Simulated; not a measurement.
# A thicker film of MgTe (10-10) from two thinner ones

In a field along its normal an insulating film takes a dipole p. Written as a length, p/(ε₀AE), it should grow by 1 − 1/ε for each ångström added.

How it was computed: unnamed code, plane waves with PAW datasets (the program's set soft_2), LDA; wurtzite films relaxed at a bulk in-plane lattice constant near the measured one, then held in weak fields of both signs with a dipole correction (A is the cell's area, E the outer field).

```
    run  distance between the outer atoms (Å)  p/(ε₀AE) (Å)
3 units                                 9.489         9.953
4 units                                13.343        13.129
6 units                                21.079             ?
```

**Question.** What value belongs in the row marked “?”, and how far can the other rows tell?

Two rows fix a line: slope = (13.129 − 9.953) / (13.343 − 9.489) = 0.8241, intercept 2.1331. That slope means ε = 1/(1 − 0.8241) = 5.69. At 21.079 it gives 0.8241 × 21.079 + 2.1331 = 19.504 Å, beyond the rows fitted. Rounding of the rows alone allows about ±0.005 Å there; two rows can't show whether the line holds.

The run itself gives 19.489 Å: a miss of −0.015 Å, or 0.1 % of the value. The length is met to within 1 %, though ε is more sensitive than the length: the two thickest films give ε = 5.62.

**Limits.** This is the electronic response alone. A unit is one step of the cut along the normal (a plane, a pair of planes or a cell), and the layers relax along it, away from their bulk spacing where the functional's lattice constant differs from the one held.

Wall times in the study that this comes from, which may hold more runs than are used here (LDA, MgTe, k-mesh 6×4×1, cutoff 420 eV), all on 4 threads of Arm Neoverse V1, shared host:

| run | atoms | runs | wall time |
| --- | --- | --- | --- |
| relaxation of atoms | 12 | 3 | 1.8 to 3 min each |
| SCF | 12 | 3 | 39 to 41 s each |
| relaxation of atoms | 16 | 1 | 6.3 min |
| SCF | 16 | 3 | 73 to 75 s each |
| relaxation of atoms | 24 | 3 | 8.2 to 14 min each |
| SCF and DOS | 24 | 1 | 2.6 min |
| SCF | 24 | 2 | 2.7 min each |

[Logs are printed without paths, hosts, clocks, repeated set-up lines and the standing remarks that a program may print on its own settings, such as how far it seeks lower states.]
